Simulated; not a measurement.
# The Mo2N(OH)2 MXene monolayer between two gates

Aim: charge, voltage and capacitance of the Mo2N(OH)2 MXene monolayer in a field-effect set-up.

Main program and level: unnamed code; plane-wave DFT, PBE-D3(BJ), built-in PAW.

Most raw output is cut from this account.

### 1. Starting point

The cell holds 7 atoms: 2 H, 2 O, 2 Mo and 1 N. Cell: a = 2.953 Å, b = 2.953 Å, c = 44.152 Å, α = 90.0°, β = 90.0°, γ = 120.0°. Vacuum lies along c.

### 2. Relaxing the slab

The starting cell is a guess, so the in-plane lattice and the atoms are relaxed first, with the slab cut off from its images along the normal.

Contents of input.yaml:

```yaml
crystal:
  lattice:
    - [2.953236, 0.0, 0.0]
    - [-1.476618, 2.5575773994, 0.0]
    - [0.0, 0.0, 44.1523190102]
  atoms:
    - { symbol: H, position: [0.3333333333, 0.6666666667, 0.4257986992] }
    - { symbol: O, position: [0.3333333333, 0.6666666667, 0.4479945888] }
    - { symbol: Mo, position: [0.6666666667, 0.3333333333, 0.4736079945], spin: 1.0 }
    - { symbol: "N", position: [0.0, 0.0, 0.5] }
    - { symbol: Mo, position: [0.3333333333, 0.6666666667, 0.5263920055], spin: 1.0 }
    - { symbol: O, position: [0.6666666667, 0.3333333333, 0.5520054112] }
    - { symbol: H, position: [0.6666666667, 0.3333333333, 0.5742013008] }
  periodic: [true, true, false]
magnetization:
  spin_polarized: true
kpoints:
  mp_grid: { grid: [12, 12, 1] }
hamiltonian:
  xc: pbe
  dispersion: d3bj
scf:
  occupations: { method: fermi_dirac, width: 0.05 }
  convergence: { dr2_threshold: 1.0e-09 }
relax:
  f_tol: 0.004
  max_steps: 90
  cell: {}
output:
  write_potential: true
  write_density: true
  volumetric_format: npy
```

On the command line:

```console
$ dft run input.yaml --threads 4 --pin off --max-ram 12288MiB --backend cpu --events-out ev --progress --plain --runs-dir out
```

Wall time 73 s (4 threads of Arm Neoverse V2, shared host); peak memory 0.87 GiB; 4.7 min of CPU time.

Step by step:

```tsv
step	energy less that of the first step (eV)	largest force component (eV/Å)	volume (Å³)
1	0.0000	3.2174	333.49
2	-1.1545	1.5535	339.34
3	-1.7523	0.5414	327.53
4	-2.1163	0.3621	307.36
5	-2.1354	0.2434	301.99
6	-2.1404	0.0347	301.51
7	-2.1403	0.0521	301.81
8	-2.1404	0.0014	301.76
9*	-2.1249	0.0028	301.76
10	-2.1257	0.0019	301.09
11*	-2.1251	0.0019	301.09
```

Relaxation steps marked * repeat the geometry before them on a plane-wave basis chosen anew for their cell, so energy and pressure can jump there.

The run keeps the 12 symmetry operations that it works with, so distortions that break them were not tested.

```tsv
cell as run	before	after	change
a (Å)	2.953	2.806	-5.0 %
b (Å)	2.953	2.806	-5.0 %
```

The atoms that moved most (Å, along periodic axes as changes of fractional coordinates times the final cell, across vacuum about the mean position):

```tsv
atom	dx	dy	dz	length
O6	0.000	0.000	0.584	0.584
O2	0.000	0.000	-0.584	0.584
H7	0.000	0.000	0.582	0.582
H1	0.000	0.000	-0.582	0.582
Mo5	0.000	0.000	0.282	0.282
Mo3	0.000	0.000	-0.282	0.282
```

Final coordinates:

```cif
data_structure
_symmetry_space_group_name_H-M 'P 1'
_symmetry_Int_Tables_number 1
_cell_length_a 2.8061
_cell_length_b 2.8061
_cell_length_c 44.1523
_cell_angle_alpha 90.000
_cell_angle_beta 90.000
_cell_angle_gamma 120.000
_cell_volume 301.09
loop_
_atom_site_label
_atom_site_type_symbol
_atom_site_fract_x
_atom_site_fract_y
_atom_site_fract_z
_atom_site_occupancy
H1 H 0.33333 0.66667 0.41261 1
O2 O 0.33333 0.66667 0.43478 1
Mo3 Mo 0.66667 0.33333 0.46723 1
N4 N 0.00000 0.00000 0.50000 1
Mo5 Mo 0.33333 0.66667 0.53277 1
O6 O 0.66667 0.33333 0.56522 1
H7 H 0.66667 0.33333 0.58739 1
```

Numbers from this step:

| Item | Value |
| --- | --- |
| energy at zero smearing | -11463.5523 eV |

The lattice constant a goes from 2.953 to 2.806 Å.

### 3. Gated layer, added electrons 0, start network

The slab is cut off from its images along the normal. A charged sheet stands for each gate, the layer takes the opposite charge, and a barrier ahead of the sheet keeps electrons from leaking to it. The uncharged case sets the zero; a dense mesh is needed because few carriers fill a small part of the zone.

The cell differs from the one that the last finished run ended in (c 44.152 → 44.317 Å).

Contents of input.yaml:

```yaml
crystal:
  lattice:
    - [2.8061126111, 0.0, 0.0]
    - [-1.4030563056, 2.4301648071, 0.0]
    - [0.0, 0.0, 44.3166004176]
  atoms:
    - { symbol: H, position: [0.3333333333, 0.6666666667, 0.4129378117] }
    - { symbol: O, position: [0.3333333333, 0.6666666667, 0.4350170333] }
    - { symbol: Mo, position: [0.6666666667, 0.3333333333, 0.4673518008] }
    - { symbol: "N", position: [0.0, 0.0, 0.5] }
    - { symbol: Mo, position: [0.3333333333, 0.6666666667, 0.5326481992] }
    - { symbol: O, position: [0.6666666667, 0.3333333333, 0.5649829667] }
    - { symbol: H, position: [0.6666666667, 0.3333333333, 0.5870621883] }
  periodic: [true, true, false]
  symmetry: { detect: true }
kpoints:
  mp_grid: { grid: [42, 42, 1] }
  band_path:
    path: [[0, 0, 0], [0.5, 0, 0], [0.33333333, 0.33333333, 0], [0, 0, 0]]
    npoints: 16
hamiltonian:
  xc: pbe
  dispersion: d3bj
scf:
  occupations: { method: fermi_dirac, width: 0.05 }
  convergence: { dr2_threshold: 1.0e-10 }
output:
  forces: true
  eigenvalues: true
  dos: { projected: true, e_range: [-3, 3], de: 0.01 }
  write_potential: true
  write_density: true
  volumetric_format: npy
  elf: true
external_charges:
  - { charge: 0, barrier: 10, axis: 3, height: 30.517, sigma: 0.25 }
  - { charge: 0, barrier: 10, axis: 3, height: 13.8, sigma: 0.25 }
```

Run time: 60 s. Hardware: 4 threads; peak memory 1.4 GiB.

Numbers from this step:

```
energy at zero smearing                                                             : -11463.5597 eV
potential beyond the upper barrier and gate, less the barrier, from the Fermi level : 2.184 eV
```

Running mean over a fixed 2.5 Å (it still follows the layers) of the planar mean; beyond a gate it holds the 10 eV model barrier. Table of electron's electrostatic potential energy less the Fermi level by z:

z (Å), electron's electrostatic potential energy less the Fermi level (eV) and a bar from the least value:
```
        4       12.2 ##############################
        6       12.2 ##############################
        8       12.2 ##############################
       10       12.2 ##############################
       12       12.2 ##############################
       14        6.4 #######################
       16        2.0 ###################
       18       -1.2 ###############
       20      -13.7 #
       22      -12.5 ##
       24      -14.5 
       26       -2.4 ##############
       28        1.8 ##################
       30        5.1 ######################
       32       12.1 ##############################
       34       12.2 ##############################
       36       12.2 ##############################
       38       12.2 ##############################
       40       12.2 ##############################
```

The density of states has structure finer than the step of the table below, so its rows give means over 0.1 eV, whole bins alone (the curve runs from -3 to 1.99 eV). Peaks (eV: height): -2.19: 4.48, -1.05: 3.88, 1.45: 10.7, 1.72: 5.42.

The density of states by energy, zero at the Fermi level; means over each step:

```tsv
energy (eV)	density of states (states/eV a cell)
-2.9	0.811
-2.8	0.736
-2.7	0.665
-2.6	1.14
-2.5	1.46
-2.4	1.48
-2.3	2.07
-2.2	3.38
-2.1	3.32
-2.0	2.11
-1.9	1.72
-1.8	1.50
-1.7	1.29
-1.6	1.18
-1.5	1.11
-1.4	1.74
-1.3	1.73
-1.2	2.15
-1.1	2.81
-1.0	3.09
-0.9	2.26
-0.8	2.34
-0.7	2.04
-0.6	1.89
-0.5	2.18
-0.4	2.68
-0.3	2.18
-0.2	2.19
-0.1	2.83
0.0	2.69
0.1	2.56
0.2	2.51
0.3	2.53
0.4	2.58
0.5	2.55
0.6	2.55
0.7	2.54
0.8	2.56
0.9	2.66
1.0	3.55
1.1	4.03
1.2	4.49
1.3	5.31
1.4	7.27
1.5	6.64
1.6	4.72
1.7	4.75
1.8	3.72
1.9	2.81
```

Projected DOS per atom over height of the atomic layer and energy from the Fermi level. Layers: H O Mo N Mo O H from below.

Ten even steps from '0' (0.01 states/eV) to '9' (2.56 states/eV), each cell a mean:
```
0030300
0060600
0190910
0060600
0040400
0030300
0030300
0030300
0030300
0030300
0030300
0030300
0031300
0041400
0020200
0010100
0020200
0030300
0041400
0020200
0010100
0010100
```
Columns: height of the atomic layer (Å) from 18.3 to 26.0 (not evenly spaced); rows upwards: energy from the Fermi level (eV) from -2.98 to 1.97.

Electronic bands along the path, in eV, zero at the Fermi level:

```tsv
point	band 21	band 22	band 23	band 24	band 25	band 26	band 27	band 28
Γ	-3.32	-1.35	-1.30	-1.30	-0.27	-0.27	-0.14	-0.10
halfway	-3.61	-2.13	-0.73	-0.42	0.11	0.82	1.02	1.24
M	-3.96	-2.62	1.48	1.61	2.27	2.51	2.79	2.92
halfway	-2.80	-1.81	0.90	1.05	1.44	1.55	2.54	2.62
K	-1.02	-0.48	-0.48	-0.15	1.07	1.07	2.71	2.71
halfway	-2.35	-2.29	-1.36	-0.84	0.71	1.12	1.37	1.81
Γ	-3.32	-1.35	-1.30	-1.30	-0.27	-0.27	-0.14	-0.10
```

Electrostatic potential energy in the ca plane at fractional y = 0.333, with atoms of Mo and O and H within 0.2 Å of it. With pseudopotentials it is smooth inside the atoms' cores, unlike the true potential.

Values in eV, 5 rows by 16 columns, each cell a mean:
```
 -1  -1 -16 -50 -12  -4  -9 -20 -12  -3   0   0   0   7  10  10
 -1  -1 -27 -59 -21  -2  -4 -44 -47  -8  -1   0   0   7  10  10
 -1  -1 -17 -50 -12  -4  -9 -20 -13  -3   0   0   0   7  10  10
 -2  -2  -5 -11  -5 -10 -24  -4  -1  -1   0   0   0   7  10  10
 -2  -2  -5 -11  -5 -10 -24  -4  -1  -1   0   0   0   7  10  10
```
Columns run along c (16.0 Å, from fractional 0.40 to 0.76 of the cell; values clipped at the 3rd and 97th percentile), rows up along a (2.8 Å). Atoms in or near the plane, at fractional coordinates: Mo at (0.47, 0.67), O at (0.56, 0.67), H at (0.59, 0.67).

ELF in the ca plane at fractional y = 0.333, with atoms of Mo and O and H within 0.2 Å of it. It is the smooth field of the valence electrons, not physical close to the nuclei.

Ten even steps from '0' (0.00) to '9' (0.97), each cell a mean:
```
00000000000001110000002322575223212212787654
00000000000001110000000115767621112225767898
00000000000001110000000026736731012225636999
00000000000001110000000114767521112214877887
00000000000001110000012321465224312322676543
00000000000001110001235652132256522441232100
00000000000011110001235763222367622552000000
00000000000001110001124652232246522431243110
```
Columns run along c (16.0 Å, from fractional 0.24 to 0.60 of the cell), rows up along a (2.8 Å). Atoms in or near the plane, at fractional coordinates: Mo at (0.47, 0.67), O at (0.56, 0.67), H at (0.59, 0.67).

Valence density in the ca plane at fractional y = 0.333, with atoms of Mo and O and H within 0.2 Å of it. It is the smooth field of the valence electrons, not physical close to the nuclei.

Ten steps, logarithmic in the rise over the least value, from '0' (0.0 e/Å³) to '9' (6.8 e/Å³), each cell a mean:
```
00000000000000000112335787533334444665321000
00000000000000000011247999632233346898642000
00000000000000000001248999742223347998752100
00000000000000000011247998633233346897542000
00000000000000000122335776443334444565321000
00000000000000001124443444444445653332100000
00000000000000001234543333445556653221100000
00000000000000000123444454444445654332110000
```
Columns run along c (16.0 Å, from fractional 0.27 to 0.63 of the cell), rows up along a (2.8 Å). Atoms in or near the plane, at fractional coordinates: Mo at (0.47, 0.67), O at (0.56, 0.67), H at (0.59, 0.67).

There is no gap.

### 4. Gated layer, added electrons 0.5×10¹³ per cm², start atoms

input.yaml, the sections that differ from step 3:

```yaml
total_charge: -0.00341
kpoints:
  mp_grid: { grid: [42, 42, 1] }
output:
  forces: true
  eigenvalues: true
  write_potential: true
  write_density: true
  volumetric_format: npy
external_charges:
  - { charge: 0, barrier: 10, axis: 3, height: 30.517, sigma: 0.25 }
  - { charge: 0.001705, axis: 3, height: 32.017, sigma: 0.5 }
  - { charge: 0, barrier: 10, axis: 3, height: 13.8, sigma: 0.25 }
  - { charge: 0.001705, axis: 3, height: 12.3, sigma: 0.5 }
# crystal, hamiltonian, scf: as in step 3
```

Elapsed: 70 s, on 4 threads; peak memory 1.4 GiB.

Numbers from this step:

```
energy at zero smearing                                                             : -11463.5668 eV
potential beyond the upper barrier and gate, less the barrier, from the Fermi level : 2.031 eV
```

Against the uncharged case this takes +0.15 V.

### 5. Gated layer, added electrons -0.5×10¹³ per cm², start atoms

Edit input.yaml of step 4 so:

```diff
@@ -15,3 +15,3 @@
   symmetry: { detect: true }
-total_charge: -0.00341
+total_charge: 0.00341
 kpoints:
@@ -32,4 +32,4 @@
   - { charge: 0, barrier: 10, axis: 3, height: 30.517, sigma: 0.25 }
-  - { charge: 0.001705, axis: 3, height: 32.017, sigma: 0.5 }
+  - { charge: -0.001705, axis: 3, height: 32.017, sigma: 0.5 }
   - { charge: 0, barrier: 10, axis: 3, height: 13.8, sigma: 0.25 }
-  - { charge: 0.001705, axis: 3, height: 12.3, sigma: 0.5 }
+  - { charge: -0.001705, axis: 3, height: 12.3, sigma: 0.5 }
```

Elapsed: 73 s, on 4 threads; peak memory 1.4 GiB; 4.8 min of CPU time.

Against the uncharged case this takes -0.15 V.

### 6. Gated layer, added electrons 2×10¹³ per cm², start atoms

Edit input.yaml of step 5 so:

```diff
@@ -15,3 +15,3 @@
   symmetry: { detect: true }
-total_charge: 0.00341
+total_charge: -0.013638
 kpoints:
@@ -32,4 +32,4 @@
   - { charge: 0, barrier: 10, axis: 3, height: 30.517, sigma: 0.25 }
-  - { charge: -0.001705, axis: 3, height: 32.017, sigma: 0.5 }
+  - { charge: 0.006819, axis: 3, height: 32.017, sigma: 0.5 }
   - { charge: 0, barrier: 10, axis: 3, height: 13.8, sigma: 0.25 }
-  - { charge: -0.001705, axis: 3, height: 12.3, sigma: 0.5 }
+  - { charge: 0.006819, axis: 3, height: 12.3, sigma: 0.5 }
```

It took 70 s on 4 threads; peak memory 1.4 GiB; 4.6 min of CPU time.

Against the uncharged case this takes +0.60 V.

### 7. Gated layer, added electrons -2×10¹³ per cm², start atoms

Edit input.yaml of step 6 so:

```diff
@@ -15,3 +15,3 @@
   symmetry: { detect: true }
-total_charge: -0.013638
+total_charge: 0.013638
 kpoints:
@@ -32,4 +32,4 @@
   - { charge: 0, barrier: 10, axis: 3, height: 30.517, sigma: 0.25 }
-  - { charge: 0.006819, axis: 3, height: 32.017, sigma: 0.5 }
+  - { charge: -0.006819, axis: 3, height: 32.017, sigma: 0.5 }
   - { charge: 0, barrier: 10, axis: 3, height: 13.8, sigma: 0.25 }
-  - { charge: 0.006819, axis: 3, height: 12.3, sigma: 0.5 }
+  - { charge: -0.006819, axis: 3, height: 12.3, sigma: 0.5 }
```

Elapsed: 75 s, on 4 threads; peak memory 1.4 GiB; 5 min of CPU time.

Against the uncharged case this takes -0.62 V.

### 8. Gated layer, added electrons 6×10¹³ per cm²

input.yaml, the sections that differ from step 7:

```yaml
total_charge: -0.040916
kpoints:
  mp_grid: { grid: [42, 42, 1] }
  band_path:
    path: [[0, 0, 0], [0.5, 0, 0], [0.33333333, 0.33333333, 0], [0, 0, 0]]
    npoints: 16
output:
  forces: true
  eigenvalues: true
  dos: { projected: true, e_range: [-3, 3], de: 0.01 }
  write_potential: true
  write_density: true
  volumetric_format: npy
  elf: true
external_charges:
  - { charge: 0, barrier: 10, axis: 3, height: 30.517, sigma: 0.25 }
  - { charge: 0.020458, axis: 3, height: 32.017, sigma: 0.5 }
  - { charge: 0, barrier: 10, axis: 3, height: 13.8, sigma: 0.25 }
  - { charge: 0.020458, axis: 3, height: 12.3, sigma: 0.5 }
# crystal, hamiltonian, scf: as in step 7
```

Wall time 82 s (4 threads); peak memory 1.4 GiB.

Against the uncharged case this takes +1.76 V.

### 9. Gated layer, added electrons -6×10¹³ per cm²

Edit input.yaml of step 8 so:

```diff
@@ -15,3 +15,3 @@
   symmetry: { detect: true }
-total_charge: -0.040916
+total_charge: 0.040916
 kpoints:
@@ -37,4 +37,4 @@
   - { charge: 0, barrier: 10, axis: 3, height: 30.517, sigma: 0.25 }
-  - { charge: 0.020458, axis: 3, height: 32.017, sigma: 0.5 }
+  - { charge: -0.020458, axis: 3, height: 32.017, sigma: 0.5 }
   - { charge: 0, barrier: 10, axis: 3, height: 13.8, sigma: 0.25 }
-  - { charge: 0.020458, axis: 3, height: 12.3, sigma: 0.5 }
+  - { charge: -0.020458, axis: 3, height: 12.3, sigma: 0.5 }
```

Elapsed: 79 s, on 4 threads; peak memory 1.4 GiB; 5.2 min of CPU time.

The density of states has structure finer than the step of the table below, so its rows give means over 0.2 eV, whole bins alone (the curve runs from -3 to 1.99 eV). Peaks (eV: height): -2.20: 5.31, -1.06: 3.83, -0.41: 3.14, 1.42: 9.12, 1.71: 6.74.

The density of states by energy, zero at the Fermi level; means over each step:

```tsv
energy (eV)	density of states (states/eV a cell)
-2.8	0.724
-2.6	1.17
-2.4	1.66
-2.2	3.44
-2.0	2.13
-1.8	1.47
-1.6	1.14
-1.4	1.49
-1.2	2.22
-1.0	2.88
-0.8	2.32
-0.6	1.96
-0.4	2.45
-0.2	2.19
0.0	2.40
0.2	2.51
0.4	2.64
0.6	2.61
0.8	2.61
1.0	3.56
1.2	4.62
1.4	6.86
1.6	4.65
1.8	3.79
```

Against the uncharged case this takes -1.98 V.

### 10. The series together

This step: plane-wave DFT, PBE-D3(BJ), built-in PAW; charging by gates.

The potential behind each gate is read from every run and counted from the uncharged case.

Voltage on the gate against the layer's Fermi level, from the uncharged case, mean of the two gates. The gate voltage by added electrons:

```tsv
added electrons (10¹³ per cm²)	gate voltage (V)
-6.00	-1.98
-2.00	-0.625
-0.50	-0.154
0.00	0
0.50	0.153
2.00	0.603
6.00	1.76
```

Charge step over voltage step between neighbouring densities. Table of total capacitance by added electrons:

```tsv
added electrons (10¹³ per cm²)	total capacitance (µF/cm²)
-4.00	4.74
-1.25	5.10
-0.25	5.20
0.25	5.25
1.25	5.33
4.00	5.54
```

By hand: 10¹³ electrons per cm² are 0.001 e/Å², which by Gauss's law end a field of 0.181 V/Å. At 6×10¹³ holes per cm², shared by two gates, the field towards a gate is 0.543 V/Å, which over the 6 Å from the outer atoms would drop 3.26 V; the run needs 1.98 V.

(Part 1 of 2 ends here.)

[Logs are printed without paths, hosts, clocks, repeated set-up lines and the standing remarks that a program may print on its own settings, such as how far it seeks lower states.]

[Hosts, paths, dates, database ids (printed as entryN), source tags and the programs' standing remarks are cut or masked in the printed files.]

[Maps of the electrostatic potential energy from the program leave out the sawtooth potential of an applied field or a dipole correction, so their vacuum need not be flat; planar profiles and work functions include it.]

[The density of states shown here was stored with 400 of the rows of the run's finer table, so its peaks can read low, often by over a quarter, or be missed, and its means over a window can be off by a tenth or more.]
